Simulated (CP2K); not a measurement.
## Near-edge X-ray absorption of trifluoromethylethylene by TDDFT

Where do the core excitations of trifluoromethylethylene lie (C K edge), and which settings decide that?

Calculated with CP2K 2026.2; linear-response TDDFT with core-valence separation, all-electron GAPW.

Report form: the programs' logs are mostly left out.

### 1. Starting point

Bond lengths: C1–C2 1.342 Å, C2–C3 1.493 Å, C3–F4 1.356 Å, C3–F5 1.355 Å, C3–F6 1.355 Å, C1–H7 1.086 Å, C1–H8 1.087 Å, C2–H9 1.085 Å. Angles: C1–C2–C3 126.4°, C1–C2–H9 119.3°, C3–C2–H9 114.3°, C2–C1–H7 121.0°, C2–C1–H8 121.4°, H7–C1–H8 117.6°, C2–C3–F4 112.9°, C2–C3–F5 111.2°, C2–C3–F6 111.2°, F4–C3–F5 107.1°, F4–C3–F6 107.1°, F5–C3–F6 107.0°.

### 2. Geometry

The start structure is a rough guess, built from the bonding pattern.

The input, run.inp:

```
&GLOBAL
  PROJECT mol
  RUN_TYPE GEO_OPT
  PRINT_LEVEL LOW
  PREFERRED_DIAG_LIBRARY SCALAPACK
&END GLOBAL
&MOTION
  &GEO_OPT
    OPTIMIZER BFGS
    MAX_ITER 60
    MAX_FORCE 6.0E-4
    MAX_DR 6.0E-3
    RMS_DR 3.0E-3
  &END GEO_OPT
&END MOTION
&FORCE_EVAL
  &DFT
    BASIS_SET_FILE_NAME BASIS_MOLOPT_UZH
    POTENTIAL_FILE_NAME POTENTIAL_UZH
    CHARGE 0
    &MGRID
      CUTOFF 320
      REL_CUTOFF 40
    &END MGRID
    &SCF
      EPS_SCF 1.0E-6
      MAX_SCF 60
    &END SCF
    &XC
      &XC_FUNCTIONAL PBE
      &END XC_FUNCTIONAL
    &END XC
  &END DFT
  &SUBSYS
    &CELL
      ABC 12 12 12
      PERIODIC XYZ
    &END CELL
    &TOPOLOGY
      &CENTER_COORDINATES
      &END CENTER_COORDINATES
    &END TOPOLOGY
    &COORD
      C    -1.267900    0.290200   -0.613700
      C    -0.201700    0.494000    0.174800
      C     0.963600   -0.423500    0.343000
      F     0.861000   -1.549100   -0.405700
      F     2.121600    0.186400   -0.009100
      F     1.097400   -0.813200    1.634200
      H    -2.069600    1.020400   -0.669300
      H    -1.361900   -0.608000   -1.218700
      H    -0.142500    1.402700    0.764500
    &END COORD
    &KIND C
      BASIS_SET TZV2P-MOLOPT-PBE-GTH-q4
      POTENTIAL GTH-PBE-q4
    &END KIND
    &KIND F
      BASIS_SET TZV2P-MOLOPT-PBE-GTH-q7
      POTENTIAL GTH-PBE-q7
    &END KIND
    &KIND H
      BASIS_SET TZV2P-MOLOPT-PBE-GTH-q1
      POTENTIAL GTH-PBE-q1
    &END KIND
  &END SUBSYS
&END FORCE_EVAL
```

On the command line:

```console
> OMP_NUM_THREADS=2 cp2k.psmp -i run.inp -o run.out
```

Run time: 12 min. Hardware: 2 threads of Arm Neoverse V1, shared host; peak memory 1 GiB.

The optimisation converged. Bond lengths (Å): C1–C2 1.333, C2–C3 1.496, C3–F4 1.366, C3–F5 1.370, C3–F6 1.374, C–H 1.089.

### 3. C K edge, PBEh(45%), aug-cc-pVDZ

One atom of each bonding pattern is excited: C1 (bonded to C and 2 H), C2 (bonded to 2 C and H) and C3 (bonded to C and 3 F).

The input, run.inp:

```
&GLOBAL
  PROJECT mol
  RUN_TYPE ENERGY
  PRINT_LEVEL LOW
  PREFERRED_DIAG_LIBRARY SCALAPACK
&END GLOBAL
&FORCE_EVAL
  &DFT
    BASIS_SET_FILE_NAME EMSL_BASIS_SETS
    POTENTIAL_FILE_NAME POTENTIAL
    AUTO_BASIS RI_XAS MEDIUM
    CHARGE 0
    &MGRID
      CUTOFF 300
      REL_CUTOFF 50
      NGRIDS 5
    &END MGRID
    &QS
      METHOD GAPW
    &END QS
    &POISSON
      PERIODIC NONE
      PSOLVER WAVELET
    &END POISSON
    &SCF
      SCF_GUESS ATOMIC
      EPS_SCF 1.0E-07
      MAX_SCF 60
    &END SCF
    &XC
      &XC_FUNCTIONAL
        &HYB_GGA_XC_PBEH
          _BETA 0.45
        &END HYB_GGA_XC_PBEH
      &END XC_FUNCTIONAL
      &HF
        FRACTION 0.45
        &MEMORY
          MAX_MEMORY 4800
        &END MEMORY
      &END HF
    &END XC
    &XAS_TDP
      &DONOR_STATES
        DEFINE_EXCITED BY_INDEX
        ATOM_LIST 1 2 3
        STATE_TYPES 1s 1s 1s
        N_SEARCH 6
        LOCALIZE
      &END DONOR_STATES
      TAMM_DANCOFF T
      N_EXCITED 30
      GRID C 150 200
      &KERNEL
        RI_REGION 3
        &XC_FUNCTIONAL
          &HYB_GGA_XC_PBEH
            _BETA 0.45
          &END HYB_GGA_XC_PBEH
        &END XC_FUNCTIONAL
        &EXACT_EXCHANGE
          FRACTION 0.45
        &END EXACT_EXCHANGE
      &END KERNEL
    &END XAS_TDP
    &LOCALIZE
    &END LOCALIZE
  &END DFT
  &SUBSYS
    &CELL
      ABC 13 13 13
      PERIODIC NONE
    &END CELL
    &TOPOLOGY
      &CENTER_COORDINATES
      &END CENTER_COORDINATES
    &END TOPOLOGY
    &COORD
      C    -1.261461    0.251746   -0.620247
      C    -0.226353    0.509585    0.178514
      C     0.948845   -0.400876    0.344875
      F     0.860918   -1.553456   -0.383443
      F     2.108078    0.225260   -0.030544
      F     1.126426   -0.755901    1.660093
      H    -2.082087    0.962574   -0.708699
      H    -1.319039   -0.665207   -1.205644
      H    -0.155327    1.426273    0.765094
    &END COORD
    &KIND C
      BASIS_SET aug-cc-pVDZ
      POTENTIAL ALL
    &END KIND
    &KIND F
      BASIS_SET aug-cc-pVDZ
      POTENTIAL ALL
    &END KIND
    &KIND H
      BASIS_SET aug-cc-pVDZ
      POTENTIAL ALL
    &END KIND
  &END SUBSYS
&END FORCE_EVAL
```

Wall time 69 s (2 threads); peak memory 1.7 GiB.

165 basis functions. The leading line of an atom is its first one with 35 % of the strongest within 2.5 eV of its lowest line over the strength cut. The first lines with a strength over 0.0015, states within 0.01 eV together:

| atom | energy (eV) | states | strength, one atom |
| --- | --- | --- | --- |
| C1 (bonded to C and 2 H) | 280.72 | 1 | 0.0552 |
|  | 284.76 | 1 | 0.0077 |
|  | 285.35 | 1 | 0.0177 |
|  | 286.15 | 1 | 0.0036 |
|  | 286.46 | 1 | 0.0070 |
|  | 286.98 | 1 | 0.0017 |
|  | 287.25 | 1 | 0.0045 |
| C2 (bonded to 2 C and H) | 281.14 | 1 | 0.0484 |
|  | 284.91 | 1 | 0.0137 |
|  | 285.93 | 1 | 0.0039 |
|  | 286.81 | 1 | 0.0039 |
|  | 286.88 | 1 | 0.0022 |
|  | 287.36 | 1 | 0.0111 |
|  | 287.46 | 1 | 0.0040 |
| C3 (bonded to C and 3 F) | 288.86 | 1 | 0.0425 |
|  | 289.99 | 1 | 0.0850 |
|  | 291.61 | 1 | 0.0251 |
|  | 291.91 | 1 | 0.0536 |
|  | 292.28 | 1 | 0.0130 |
|  | 292.45 | 1 | 0.0059 |
|  | 292.97 | 1 | 0.0300 |

On this uncorrected scale the thresholds (GW2X ionisation energy less its shift, from the run below) lie at C1 287.0, C2 287.1 and C3 293.2 eV; lines above them are discretised continuum.

Broadened with Gaussians of full width 0.5 eV, alike atoms added (oscillator strength per eV; rows of zeros left out):

| E (eV) | sum | C1 | C2 | C3 |
| --- | --- | --- | --- | --- |
| 280.25 | 0.009 | 0.009 | 0.000 | 0.000 |
| 280.50 | 0.061 | 0.060 | 0.001 | 0.000 |
| 280.75 | 0.119 | 0.102 | 0.017 | 0.000 |
| 281.00 | 0.117 | 0.044 | 0.073 | 0.000 |
| 281.25 | 0.084 | 0.005 | 0.079 | 0.000 |
| 281.50 | 0.022 | 0.000 | 0.022 | 0.000 |
| 281.75 | 0.002 | 0.000 | 0.002 | 0.000 |
| 284.25 | 0.001 | 0.001 | 0.000 | 0.000 |
| 284.50 | 0.011 | 0.007 | 0.004 | 0.000 |
| 284.75 | 0.034 | 0.015 | 0.019 | 0.000 |
| 285.00 | 0.040 | 0.016 | 0.023 | 0.000 |
| 285.25 | 0.038 | 0.031 | 0.007 | 0.000 |
| 285.50 | 0.028 | 0.026 | 0.002 | 0.000 |
| 285.75 | 0.012 | 0.007 | 0.005 | 0.000 |
| 286.00 | 0.014 | 0.007 | 0.007 | 0.000 |
| 286.25 | 0.017 | 0.014 | 0.003 | 0.000 |
| 286.50 | 0.020 | 0.015 | 0.005 | 0.000 |
| 286.75 | 0.019 | 0.008 | 0.011 | 0.000 |
| 287.00 | 0.024 | 0.010 | 0.014 | 0.000 |
| 287.25 | 0.045 | 0.020 | 0.025 | 0.000 |
| 287.50 | 0.049 | 0.020 | 0.029 | 0.000 |
| 287.75 | 0.026 | 0.012 | 0.013 | 0.000 |
| 288.00 | 0.021 | 0.014 | 0.007 | 0.000 |
| 288.25 | 0.032 | 0.020 | 0.011 | 0.001 |
| 288.50 | 0.052 | 0.022 | 0.011 | 0.019 |
| 288.75 | 0.098 | 0.015 | 0.014 | 0.069 |
| 289.00 | 0.091 | 0.007 | 0.019 | 0.065 |
| 289.25 | 0.037 | 0.007 | 0.014 | 0.016 |
| 289.50 | 0.032 | 0.005 | 0.015 | 0.012 |
| 289.75 | 0.103 | 0.002 | 0.018 | 0.083 |
| 290.00 | 0.168 | 0.002 | 0.007 | 0.159 |
| 290.25 | 0.083 | 0.003 | 0.002 | 0.077 |
| 290.50 | 0.016 | 0.002 | 0.004 | 0.010 |
| 290.75 | 0.008 | 0.003 | 0.005 | 0.000 |
| 291.00 | 0.009 | 0.005 | 0.004 | 0.001 |
| 291.25 | 0.021 | 0.004 | 0.005 | 0.012 |
| 291.50 | 0.070 | 0.001 | 0.012 | 0.057 |
| 291.75 | 0.138 | 0.002 | 0.020 | 0.115 |
| 292.00 | 0.129 | 0.003 | 0.015 | 0.112 |
| 292.25 | 0.067 | 0.001 | 0.005 | 0.060 |
| 292.50 | 0.045 | 0.004 | 0.009 | 0.032 |
| 292.75 | 0.063 | 0.008 | 0.015 | 0.040 |
| 293.00 | 0.113 | 0.019 | 0.036 | 0.057 |
| 293.25 | 0.125 | 0.036 | 0.061 | 0.028 |
| 293.50 | 0.094 | 0.035 | 0.048 | 0.011 |

### 4. GW2X correction, C K edge

Changed: GW2X switched on. The orbitals of the earlier run with this functional and basis are copied in, so most of the SCF is skipped.

run.inp, as its differences from that of step 3:

```diff
@@ -25,3 +25,3 @@
     &SCF
-      SCF_GUESS ATOMIC
+      SCF_GUESS RESTART
       EPS_SCF 1.0E-07
@@ -64,2 +64,4 @@
       &END KERNEL
+      &GW2X
+      &END GW2X
     &END XAS_TDP
```

Wall time 29 s (2 threads); peak memory 1.7 GiB; 50 s of CPU time.

The closing ENERGY line (-413.686 Ha) differs from the SCF total energy (-415.282 Ha); it is printed after the GW2X step and isn't used here.

Against PBEh(45%) in aug-cc-pVDZ, the leading lines move by +6.34 eV (C1, to 287.06), +6.18 eV (C2, to 287.32) and +6.97 eV (C3, to 295.83).

| atom | GW2X shift (eV) | core ionisation energy (eV) | leading line (eV) | term value (eV) |
| --- | --- | --- | --- | --- |
| C1 | 6.34 | 293.34 | 287.06 | 6.28 |
| C2 | 6.18 | 293.33 | 287.32 | 6.01 |
| C3 | 6.96 | 300.20 | 295.83 | 4.37 |

### 5. Another basis, C K edge

Changed: basis from aug-cc-pVDZ to pc-1.

run.inp, as its differences from that of step 3:

```diff
@@ -89,3 +89,3 @@
     &KIND C
-      BASIS_SET aug-cc-pVDZ
+      BASIS_SET pc-1
       POTENTIAL ALL
@@ -93,3 +93,3 @@
     &KIND F
-      BASIS_SET aug-cc-pVDZ
+      BASIS_SET pc-1
       POTENTIAL ALL
@@ -97,3 +97,3 @@
     &KIND H
-      BASIS_SET aug-cc-pVDZ
+      BASIS_SET pc-1
       POTENTIAL ALL
```

The job ended after 40 s (2 threads; peak memory 1.2 GiB; 63 s of CPU time).

Against PBEh(45%) in aug-cc-pVDZ, the leading lines move by -0.35 eV (C1, to 280.37), -0.39 eV (C2, to 280.75) and -0.26 eV (C3, to 288.60); the strength of C1's goes from 0.0552 to 0.0587. The next line of C1 over the strength cut lies 4.81 eV higher, against 4.04.

| atom | energy (eV) | states | strength, one atom |
| --- | --- | --- | --- |
| C1 (bonded to C and 2 H) | 280.37 | 1 | 0.0587 |
|  | 285.18 | 1 | 0.0179 |
|  | 285.72 | 1 | 0.0252 |
|  | 287.55 | 1 | 0.0080 |
| C2 (bonded to 2 C and H) | 280.75 | 1 | 0.0514 |
|  | 285.07 | 1 | 0.0229 |
|  | 286.73 | 1 | 0.0104 |
|  | 287.54 | 1 | 0.0066 |
| C3 (bonded to C and 3 F) | 288.60 | 1 | 0.0445 |
|  | 289.78 | 1 | 0.0955 |
|  | 291.81 | 1 | 0.0682 |
|  | 292.06 | 1 | 0.0713 |

### 6. Full TDDFT, C K edge

Changed: the Tamm–Dancoff approximation dropped. The orbitals of the earlier run with this functional and basis are copied in, so most of the SCF is skipped.

run.inp, as its differences from that of step 3:

```diff
@@ -25,3 +25,3 @@
     &SCF
-      SCF_GUESS ATOMIC
+      SCF_GUESS RESTART
       EPS_SCF 1.0E-07
@@ -50,3 +50,3 @@
       &END DONOR_STATES
-      TAMM_DANCOFF T
+      TAMM_DANCOFF F
       N_EXCITED 30
```

Run time: 26 s. Hardware: 2 threads; peak memory 1.6 GiB.

Against PBEh(45%) in aug-cc-pVDZ, the leading lines stay where they were.

### 7. The C K edge level by level

| level | exact exchange (%) | C1 (eV) | C2 (eV) | C3 (eV) |
| --- | --- | --- | --- | --- |
| PBEh(45%) | 45 | 280.72 | 281.14 | 288.86 |
| PBEh(45%) + GW2X | 45 | 287.06 | 287.32 | 295.83 |

Leading lines.

### 8. Results

```
C 1s ionisation energy, PBEh(45%) + GW2X  : C1 293.34, C2 293.33 and C3 300.20 eV
C K edge, leading lines, PBEh(45%) + GW2X : C1 287.06 eV, C2 287.32 eV and C3 295.83 eV
```

In words: At PBEh(45%) + GW2X the leading lines run from C1 (bonded to C and 2 H) to C3 (bonded to C and 3 F) over 8.77 eV. Not shown: BHandHLYP at the C K edge, which gave a spurious low root or one that runs against the share of exact exchange. Lines are vertical, at one geometry, with no vibrational structure. GW2X ionisation energies and lines can be off by 1 to 2 eV either way, and a good line position may hide errors that cancel. These values hold no scalar relativity, about 0.1 eV for C 1s. Rydberg lines, and the discretised continuum above threshold, depend on the basis and the box.

[Logs are printed without paths, hosts, clocks, repeated set-up lines and the standing remarks that a program may print on its own settings, such as how far it seeks lower states.]

[Hosts, paths, dates, database ids (printed as entryN), source tags and the programs' standing remarks are cut or masked in the printed files.]
